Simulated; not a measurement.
Computed results, one entry a study.

```cif
data_b2irrh
_symmetry_space_group_name_H-M 'P-6m2'
_symmetry_Int_Tables_number 187
_cell_length_a 3.4112
_cell_length_b 3.4112
_cell_length_c 4.0319
_cell_angle_alpha 90.000
_cell_angle_beta 90.000
_cell_angle_gamma 120.000
_cell_volume 40.63
loop_
_atom_site_label
_atom_site_type_symbol
_atom_site_symmetry_multiplicity
_atom_site_Wyckoff_symbol
_atom_site_fract_x
_atom_site_fract_y
_atom_site_fract_z
_atom_site_occupancy
B1 B 2 g 0.00000 0.00000 0.75571 1
Rh1 Rh 1 f 0.66667 0.33333 0.50000 1
Ir1 Ir 1 c 0.33333 0.66667 0.00000 1
_calc_subject 'B2IrRh (built on the sites of a database entry of BRh): phonons and vibrational spectra'
_calc_method 'DFT PBEsol, scalar-relativistic, plane waves, PAW'
_calc_program 'unnamed code'
_calc_settings_of_one_run 'cutoff 420 eV, 15×15×12 k-mesh, 3×3×4 q-mesh, Methfessel-Paxton occupations, smearing width 0.2 eV'
_calc_cost '4 runs, 13 min in all on 8 threads of AMD EPYC 7B13 (Zen 3), shared host (the runs of this entry)'
_calc_notes 'The structure was built from a prototype and need not be the compound’s stable phase. The program’s warnings: phonon interpolation lacks quadrupole term. With no gap, or one that is small against the smearing, the frequencies hang on the k mesh and the smearing, most of all near Kohn anomalies. Spin-orbit coupling is left out, which can matter for the heavy elements here. The starting cell was built on a prototype and not taken from a measurement, so the phase need not exist. These are harmonic frequencies at zero temperature: anharmonic shifts, linewidths and thermal expansion are left out.'
_calc_space_group_after_relaxation_within_0p01_a 'P-6m2'
_calc_volume_per_atom '10.2 Å³'
_calc_electronic_character 'no gap on this mesh'
_calc_highest_optical_mode_at_the_zone_centre_no_lo_to_term '624 cm⁻¹'
_calc_lowest_optical_zone_centre_mode '187 cm⁻¹'
_calc_lowest_mode_on_the_q_mesh_acoustic_modes_at_gamma_apart '71.7 cm⁻¹'
_calc_highest_frequency_on_the_path_or_at_a_solved_wavevector '677 cm⁻¹'
_calc_zero_point_energy_per_atom '60.4 meV'
_calc_heat_capacity_at_300_k '19.9 J/(mol atoms K)'
_calc_vibrational_entropy_at_300_k '21.3 J/(mol atoms K)'
_calc_debye_temperature_second_moment '688 K'
_calc_imaginary_modes_on_the_3x3x4_q_mesh 'none'
```

[Logs are printed without paths, hosts, clocks, repeated set-up lines and the standing remarks that a program may print on its own settings, such as how far it seeks lower states.]

[Hosts, paths, dates, database ids (printed as entryN), source tags and the programs' standing remarks are cut or masked in the printed files.]
